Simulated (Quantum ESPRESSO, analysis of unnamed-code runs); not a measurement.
**Vibrations at B_C-B_C in C (Fd-3m) from displaced atoms (Quantum ESPRESSO)**

Aim: the highest vibrational modes at B_C-B_C in C (Fd-3m), charge 0, from forces under small displacements. Model: a cell of 64 host atoms with 2 B put on sites of the host.

Calculated with Quantum ESPRESSO 7.5; Quantum ESPRESSO plane-wave DFT, LDA, GBRV 1.5 LDA potentials; relaxation and finite-displacement force constants of a defect supercell.

## (1) The starting structure

The cell holds 64 atoms: 62 C and 2 B. Its edges and angles: a = 7.064 Å, b = 7.064 Å, c = 7.064 Å, α = 90.0°, β = 90.0°, γ = 90.0°. It derives from C. Nearest the centre at fractional (0.438, 0.438, 0.562): B57 at 0.77 Å, B16 at 0.77 Å, C61 at 1.92 Å, C12 at 1.92 Å, C27 at 1.93 Å, C42 at 1.93 Å, C38 at 1.93 Å, C23 at 1.95 Å.

The host's cell was relaxed beforehand at this level; the supercell's shortest repeat is 7.1 Å, and it is sampled at the zone centre.

## (2) Relaxation

Harmonic modes want a structure without forces; the start is slightly displaced and has no symmetry.

Input file pw.in:

```
&CONTROL
  calculation = 'relax'
  prefix = 'pwscf'
  outdir = './tmp'
  pseudo_dir = './pseudo'
  tprnfor = .true.
  disk_io = 'low'
  nstep = 90
  forc_conv_thr = 0.00047
  etot_conv_thr = 0.0001
/
&SYSTEM
  ibrav = 0
  nat = 64
  ntyp = 2
  ecutwfc = 45
  ecutrho = 360
  nbnd = 135
  occupations = 'smearing'
  smearing = 'fd'
  degauss = 0.00073499
  nosym = .true.
/
&ELECTRONS
  conv_thr = 6d-08
  electron_maxstep = 100
  mixing_beta = 0.5
/
&IONS
  ion_dynamics = 'bfgs'
/
ATOMIC_SPECIES
C     12.0110 c_lda_v1.2.uspp.F.UPF
B     10.8100 b_lda_v1.4.uspp.F.UPF
CELL_PARAMETERS angstrom
   7.0641525173    0.0000000000    0.0000000000
   0.0000000000    7.0641525173    0.0000000000
   0.0000000000    0.0000000000    7.0641525173
ATOMIC_POSITIONS crystal
C      0.0000026121    0.0006343554   -0.0005821035
C     -0.0018910800    0.2490345534    0.2478943407
C      0.2501277087    0.0028458090    0.2489548502
C      0.2486824855    0.2510401291    0.0007578128
C      0.1252238363    0.1230242470    0.1249378868
C      0.1264764047    0.3721456989    0.3740283001
C      0.3709629494    0.1222617995    0.3710892654
C      0.3745008082    0.3723087080    0.1255760019
C      0.0003328448   -0.0003969286    0.4946559201
C     -0.0011438589    0.2498970132    0.7502406000
C      0.2467509144   -0.0010144599    0.7479222156
C      0.2482825175    0.2522527089    0.4982852833
C      0.1249309435    0.1268779108    0.6237607846
C      0.1247628124    0.3752345592    0.8751354340
C      0.3723987202    0.1251616759    0.8778853215
B      0.3717147977    0.3768248106    0.6252534360
C     -0.0013620963    0.5042476784    0.0016185800
C     -0.0025465664    0.7501582275    0.2512245409
C      0.2495991406    0.5014500896    0.2498587573
C      0.2514168314    0.7530545545   -0.0014346992
C      0.1254313439    0.6240162141    0.1252702414
C      0.1224791147    0.8737699127    0.3745833981
C      0.3769084325    0.6274317609    0.3721896251
C      0.3733126588    0.8763736328    0.1207693019
C     -0.0009834935    0.4997934212    0.5026691418
C      0.0014638781    0.7493051960    0.7492173671
C      0.2494687358    0.5032350577    0.7490911331
C      0.2493551660    0.7507486866    0.4997435564
C      0.1245810873    0.6226343932    0.6249755353
C      0.1240581010    0.8774761522    0.8763867661
C      0.3749487335    0.6264192382    0.8742783220
C      0.3772340819    0.8749885346    0.6262387523
C      0.4972589212    0.0007361394   -0.0035847275
C      0.4956781887    0.2493534747    0.2480890965
C      0.7503483492    0.0047665094    0.2482339215
C      0.7486751201    0.2504361541    0.0010468629
C      0.6246254199    0.1245627282    0.1264916077
C      0.6261039703    0.3728050959    0.3748318666
C      0.8750749280    0.1227609106    0.3755517416
C      0.8731782178    0.3770640835    0.1254092761
C      0.5001896331   -0.0012549878    0.4997481443
C      0.4957579916    0.2475975728    0.7507704529
C      0.7454802072    0.0017976860    0.7462923440
C      0.7516068562    0.2482046742    0.5016541073
C      0.6252780614    0.1217366894    0.6276524387
C      0.6280613166    0.3748602701    0.8744183670
C      0.8746605390    0.1229293645    0.8773327358
C      0.8738472249    0.3748913024    0.6233155168
C      0.4986705983    0.4972868823    0.0026692572
C      0.4996728109    0.7520510350    0.2500282934
C      0.7485255057    0.4993063175    0.2488104071
C      0.7500169003    0.7492031595   -0.0006368529
C      0.6220727387    0.6232867458    0.1285122208
C      0.6235747054    0.8727617405    0.3757162777
C      0.8779881975    0.6219125292    0.3745572253
C      0.8736579015    0.8712606566    0.1265605411
B      0.4999502193    0.5001516994    0.4984025441
C      0.5009656873    0.7488548576    0.7496965598
C      0.7476467224    0.4974177311    0.7528358643
C      0.7489232154    0.7506193532    0.4999282495
C      0.6240632736    0.6239213972    0.6263379155
C      0.6243590152    0.8746784250    0.8750471852
C      0.8774981942    0.6264449949    0.8758124122
C      0.8738033142    0.8720655318    0.6270162290
K_POINTS gamma
```

Launch:

```sh
OMP_NUM_THREADS=1 mpirun -n 4 pw.x -in pw.in > pw.out
```

The program printed:

```text
[shortened: banners, details of potentials and solvers, and blank lines are left out]
     gamma-point specific algorithms are used
     bravais-lattice index     =            0
     lattice parameter (alat)  =      13.3493  a.u.
     unit-cell volume          =    2378.9034 (a.u.)^3
     number of atoms/cell      =           64
     number of atomic types    =            2
     number of electrons       =       254.00
     number of Kohn-Sham states=          135
     kinetic-energy cutoff     =      45.0000  Ry
     charge density cutoff     =     360.0000  Ry
     scf convergence threshold =      6.0E-08
     mixing beta               =       0.5000
     number of iterations used =            8  plain     mixing
     energy convergence thresh.=      1.0E-04
     force convergence thresh. =      4.7E-04
     Exchange-correlation=  SLA  PZ   NOGX NOGC
                           (   1   1   0   0   0   0   0)
     nstep                     =           90
     crystal axes: (cart. coord. in units of alat)
               a(1) = (   1.000000   0.000000   0.000000 )
               a(2) = (   0.000000   1.000000   0.000000 )
               a(3) = (   0.000000   0.000000   1.000000 )
     PseudoPot. # 1 for C  read from file:
     c_lda_v1.2.uspp.F.UPF
     Pseudo is Ultrasoft + core correction, Zval =  4.0
     PseudoPot. # 2 for B  read from file:
     b_lda_v1.4.uspp.F.UPF
     Pseudo is Ultrasoft + core correction, Zval =  3.0
     atomic species   valence    mass     pseudopotential
     C                 4.00    12.01100     C ( 1.00)
     B                 3.00    10.81000     B ( 1.00)
     No symmetry found
     site n.     atom                  positions (alat units)
         1        C      tau(   1) = (   0.0000026   0.0006344  -0.0005821  )
         2        C      tau(   2) = (  -0.0018911   0.2490346   0.2478943  )
         3        C      tau(   3) = (   0.2501277   0.0028458   0.2489549  )
         4        C      tau(   4) = (   0.2486825   0.2510401   0.0007578  )
[...]
number of k points=     1  Fermi-Dirac smearing, width (Ry)=  0.0007
                       cart. coord. in units 2pi/alat
        k(    1) = (   0.0000000   0.0000000   0.0000000), wk =   2.0000000
     Dense  grid:   137277 G-vectors     FFT dimensions: (  81,  81,  81)
     Smooth grid:    48617 G-vectors     FFT dimensions: (  60,  60,  60)
     starting charge     253.9974, renormalised to     254.0000
     Self-consistent Calculation
     iteration #  1     ecut=    45.00 Ry     beta= 0.50
     total energy              =    -726.64099730 Ry
     estimated scf accuracy    <       4.97332100 Ry
     iteration #  2     ecut=    45.00 Ry     beta= 0.50
     total energy              =    -726.47993494 Ry
     estimated scf accuracy    <       1.78399374 Ry
     iteration #  3     ecut=    45.00 Ry     beta= 0.50
     total energy              =    -726.79105125 Ry
     estimated scf accuracy    <       0.88049069 Ry
[...]
estimated scf accuracy    <       0.00000018 Ry
[... 43 further cycles ...]
     iteration #  5     ecut=    45.00 Ry     beta= 0.50
     total energy              =    -727.01410208 Ry
     estimated scf accuracy    <       0.00000001 Ry
     iteration #  6     ecut=    45.00 Ry     beta= 0.50
     total energy              =    -727.01410208 Ry
     estimated scf accuracy    <          2.5E-09 Ry
     iteration #  7     ecut=    45.00 Ry     beta= 0.50
     End of self-consistent calculation
          k = 0.0000 0.0000 0.0000 (  6075 PWs)   bands (ev):
    -8.1006  -5.8816  -5.8815  -5.8221  -5.8216  -5.7747  -5.3769  -3.6469
    -3.6468  -3.6406  -3.6348  -3.6346  -3.6235  -3.5917  -3.5912  -3.4558
    -3.4556  -3.2422  -2.8590  -2.1077  -2.1075  -1.9528  -1.1715  -0.1101
    -0.0535  -0.0533  -0.0002   0.7508   0.7515   0.7840   0.7844   0.7946
[...]
the Fermi energy is    14.3735 ev
!    total energy              =    -727.01410208 Ry
     estimated scf accuracy    <          2.2E-10 Ry
     smearing contrib. (-TS)   =       0.00000000 Ry
     internal energy E=F+TS    =    -727.01410208 Ry
     The total energy is F=E-TS. E is the sum of the following terms:
     one-electron contribution =     258.63893077 Ry
     hartree contribution      =      62.21049959 Ry
     xc contribution           =    -235.73939918 Ry
     ewald contribution        =    -812.12413325 Ry
     convergence has been achieved in   7 iterations
     Forces acting on atoms (cartesian axes, Ry/au):
     atom    1 type  1   force =     0.00015531   -0.00003008    0.00003227
     atom    2 type  1   force =     0.00017916   -0.00008129    0.00010036
     atom    3 type  1   force =     0.00026310   -0.00013051    0.00043808
     atom    4 type  1   force =     0.00017228   -0.00014013    0.00019364
[...]
Total force =     0.003381     Total SCF correction =     0.000036
     Energy error            =      3.0E-05 Ry
     Gradient error          =      9.1E-04 Ry/Bohr
     number of scf cycles    =   7
     number of bfgs steps    =   6
     energy             old  =    -727.0140721401 Ry
     energy             new  =    -727.0141020797 Ry
     CASE: energy            _new < energy            _old
     new trust radius        =       0.0022800604 bohr
     new conv_thr            =       0.0000000006 Ry
ATOMIC_POSITIONS (crystal)
C               -0.0002414529        0.0002886626       -0.0005943289
C               -0.0010673056        0.2501088673        0.2486620871
C                0.2495575824       -0.0005272778        0.2486242523
C                0.2497991835        0.2503397301       -0.0007569915
[...]
Self-consistent Calculation
     iteration #  1     ecut=    45.00 Ry     beta= 0.50
     total energy              =    -727.01411013 Ry
     estimated scf accuracy    <       0.00000976 Ry
     iteration #  2     ecut=    45.00 Ry     beta= 0.50
     total energy              =    -727.01411122 Ry
     estimated scf accuracy    <       0.00001160 Ry
     iteration #  3     ecut=    45.00 Ry     beta= 0.50
     total energy              =    -727.01411327 Ry
     estimated scf accuracy    <       0.00000031 Ry
[...]
estimated scf accuracy    <       0.00000004 Ry
     iteration #  5     ecut=    45.00 Ry     beta= 0.50
     total energy              =    -727.01411325 Ry
     estimated scf accuracy    <          4.6E-09 Ry
     iteration #  6     ecut=    45.00 Ry     beta= 0.50
     total energy              =    -727.01411325 Ry
     estimated scf accuracy    <          8.2E-10 Ry
     iteration #  7     ecut=    45.00 Ry     beta= 0.50
     End of self-consistent calculation
          k = 0.0000 0.0000 0.0000 (  6075 PWs)   bands (ev):
    -8.1003  -5.8815  -5.8811  -5.8218  -5.8215  -5.7746  -5.3771  -3.6467
    -3.6465  -3.6403  -3.6347  -3.6344  -3.6234  -3.5915  -3.5912  -3.4560
    -3.4559  -3.2422  -2.8591  -2.1077  -2.1077  -1.9529  -1.1721  -0.1098
    -0.0534  -0.0533  -0.0007   0.7513   0.7514   0.7842   0.7844   0.7951
[...]
the Fermi energy is    14.3735 ev
!    total energy              =    -727.01411325 Ry
     estimated scf accuracy    <          1.1E-10 Ry
     smearing contrib. (-TS)   =       0.00000000 Ry
     internal energy E=F+TS    =    -727.01411325 Ry
     The total energy is F=E-TS. E is the sum of the following terms:
     one-electron contribution =     258.66684018 Ry
     hartree contribution      =      62.19611263 Ry
     xc contribution           =    -235.73872514 Ry
     ewald contribution        =    -812.13834093 Ry
     convergence has been achieved in   7 iterations
     Forces acting on atoms (cartesian axes, Ry/au):
     atom    1 type  1   force =    -0.00005350    0.00001406   -0.00015780
     atom    2 type  1   force =    -0.00011800    0.00002744    0.00000967
     atom    3 type  1   force =     0.00025594   -0.00006389    0.00024261
     atom    4 type  1   force =     0.00008284   -0.00002523    0.00010371
[...]
Total force =     0.001562     Total SCF correction =     0.000033
     Energy error            =      1.1E-05 Ry
     Gradient error          =      3.8E-04 Ry/Bohr
     bfgs converged in   8 scf cycles and   7 bfgs steps
     (criteria: energy <  1.0E-04 Ry, force <  4.7E-04 Ry/Bohr)
     End of BFGS Geometry Optimization
     Final energy             =    -727.0141132529 Ry
Begin final coordinates
ATOMIC_POSITIONS (crystal)
C               -0.0002414529        0.0002886626       -0.0005943289
C               -0.0010673056        0.2501088673        0.2486620871
C                0.2495575824       -0.0005272778        0.2486242523
C                0.2497991835        0.2503397301       -0.0007569915
[...]
End final coordinates
   JOB DONE.
```

The job ended after 54 s (4 MPI ranks of Arm Neoverse V1, shared host; peak memory 0.51 GiB; 3.6 min of CPU time).

Step by step:

```tsv
step	energy less that of the first step (eV)
0	0.0000
1	-1.4585
2	-1.6971
3	-1.7256
4	-1.7328
5	-1.7342
6	-1.7346
7	-1.7347
```

The atoms that moved most (Å):

```tsv
atom	dx	dy	dz	length
B16	-0.073	-0.106	0.089	0.156
B57	0.087	0.089	-0.081	0.149
C42	0.075	0.005	0.004	0.076
C23	-0.069	-0.008	0.008	0.070
C12	-0.004	-0.028	-0.039	0.048
C43	0.035	-0.017	0.023	0.046
C61	0.013	0.017	0.040	0.045
C38	-0.002	-0.036	-0.010	0.038
```

From the first step to the last the energy fell by 1.735 eV, and the largest move was 0.16 Å (B16).

## (3) Displaced atoms

Forces at +u and −u give one row of force constants by a central difference; the threshold is tighter, since small differences of forces are read.

8 atoms, those nearest to the centre (C12, B16, C23, C27, C38, C42, B57 and C61) are moved by ±0.015 Å along x, y and z, one at a time: 48 runs. The first:

Input file pw.in:

```
&CONTROL
  calculation = 'scf'
  prefix = 'pwscf'
  outdir = './tmp'
  pseudo_dir = './pseudo'
  tprnfor = .true.
  disk_io = 'low'
/
&SYSTEM
  ibrav = 0
  nat = 64
  ntyp = 2
  ecutwfc = 45
  ecutrho = 360
  nbnd = 135
  occupations = 'smearing'
  smearing = 'fd'
  degauss = 0.00073499
  nosym = .true.
/
&ELECTRONS
  conv_thr = 1d-09
  electron_maxstep = 100
  mixing_beta = 0.5
  startingpot = 'file'
  startingwfc = 'file'
/
ATOMIC_SPECIES
C     12.0110 c_lda_v1.2.uspp.F.UPF
B     10.8100 b_lda_v1.4.uspp.F.UPF
CELL_PARAMETERS angstrom
   7.0641525173    0.0000000000    0.0000000000
   0.0000000000    7.0641525173    0.0000000000
   0.0000000000    0.0000000000    7.0641525173
ATOMIC_POSITIONS crystal
C     -0.0002414529    0.0002886626   -0.0005943289
C     -0.0010673056    0.2501088673    0.2486620871
[... 9 atom lines left out ...]
C      0.2498960206    0.2482940531    0.4927278670
[... 3 atom lines left out ...]
B      0.3613835356    0.3618761189    0.6378005283
[... 21 atom lines left out ...]
C      0.6258260296    0.3676582082    0.3733528123
[... 3 atom lines left out ...]
C      0.5064325029    0.2482750911    0.7513902384
[... 14 atom lines left out ...]
B      0.5122494584    0.5127648616    0.4869020589
[... 3 atom lines left out ...]
C      0.6258377896    0.6263188127    0.6319973567
[... 2 atom lines left out ...]
C      0.8739625374    0.8744580171    0.6259679690
K_POINTS gamma
```

The program printed:

```text
[shortened: banners, details of potentials and solvers, and blank lines are left out]
[banner, memory and clock lines left out]
     gamma-point specific algorithms are used
     bravais-lattice index     =            0
     lattice parameter (alat)  =      13.3493  a.u.
     unit-cell volume          =    2378.9034 (a.u.)^3
     number of atoms/cell      =           64
     number of atomic types    =            2
     number of electrons       =       254.00
     number of Kohn-Sham states=          135
     kinetic-energy cutoff     =      45.0000  Ry
     charge density cutoff     =     360.0000  Ry
     scf convergence threshold =      1.0E-09
     mixing beta               =       0.5000
     number of iterations used =            8  plain     mixing
     Exchange-correlation=  SLA  PZ   NOGX NOGC
                           (   1   1   0   0   0   0   0)
     crystal axes: (cart. coord. in units of alat)
               a(1) = (   1.000000   0.000000   0.000000 )
[...]
The initial density is read from file :
     ./tmp/pwscf.save/charge-density
     Self-consistent Calculation
     iteration #  1     ecut=    45.00 Ry     beta= 0.50
     total energy              =    -727.01120230 Ry
     estimated scf accuracy    <       0.00835125 Ry
     iteration #  2     ecut=    45.00 Ry     beta= 0.50
[...]
total energy              =    -727.01375555 Ry
     estimated scf accuracy    <          1.4E-09 Ry
     iteration # 10     ecut=    45.00 Ry     beta= 0.50
[...]
k = 0.0000 0.0000 0.0000 (  6075 PWs)   bands (ev):
    -8.0997  -5.8816  -5.8799  -5.8221  -5.8200  -5.7729  -5.3778  -3.6465
[...]
the Fermi energy is    14.3681 ev
!    total energy              =    -727.01375562 Ry
     estimated scf accuracy    <          2.6E-10 Ry
[...]
convergence has been achieved in  10 iterations
     Forces acting on atoms (cartesian axes, Ry/au):
     atom    1 type  1   force =    -0.00003055   -0.00006715   -0.00018487
[...]
Total force =     0.028730     Total SCF correction =     0.000037
```

It took 8.4 s on 4 MPI ranks; peak memory 0.39 GiB.

Force on B57 when it is itself moved (eV/Å):

```tsv
move	Fx	Fy	Fz
−x	0.5314	-0.1337	0.1335
+x	-0.5444	0.1088	-0.1090
−y	-0.1311	0.5289	0.1334
+y	0.1114	-0.5470	-0.1089
−z	0.1114	0.1087	0.5469
+z	-0.1311	-0.1336	-0.5290
```

The 48 runs took 6.5 min together.

## (4) The modes

The force constants among the moved atoms are symmetrised, corrected on the diagonal by the sum over all atoms, weighted by the masses and diagonalised.

Frequencies (cm⁻¹): 606, 698, 699, 706, 708, 708, 866, 866, 892, 892, 930, 968, 983, 989, 1066, 1066, 1068, 1068, 1111, 1114, 1272, 1272, 1329, 1329.

The highest, neighbours within 1.3 cm⁻¹ together:

```tsv
mode (cm⁻¹)	modes	mostly on	share
1329	2	2 B atoms	0.52
1272	2	6 C atoms	0.51
1114	1	6 C atoms	0.98
1111	1	6 C atoms	0.97
1068	2	6 C atoms	1.00
1066	2	6 C atoms	1.00
989	1	6 C atoms	1.00
983	1	6 C atoms	1.00
```

## (5) Results

* atoms displaced: 8
* highest modes: 1329 (2 modes), 1272 (2 modes), 1114, 1111 cm⁻¹
* highest mode lies on: 2 B atoms, share 0.52

The highest mode lies at 1329 cm⁻¹, with a share of 0.52 on 2 B atoms. In the relaxed cell the nearest neighbours of B57 are C23 at 1.53 Å, C38 at 1.53 Å and C61 at 1.53 Å. The host's spectrum isn't part of this session; modes inside it are discrete here only because the other atoms are held. The runs told in this session's steps took 7.4 min of wall time together, on 4 MPI ranks. Limits: harmonic modes at zero temperature, one cell at the zone centre, and LDA's own bond lengths, which move frequencies by a few per cent; hydrogen in a bridge or a short hydrogen bond is strongly anharmonic, and modes on the outer displaced atoms depend on the cut.

[Logs are printed without paths, hosts, clocks, repeated set-up lines and the standing remarks that a program may print on its own settings, such as how far it seeks lower states.]

[Hosts, paths, dates, database ids (printed as entryN), source tags and the programs' standing remarks are cut or masked in the printed files.]
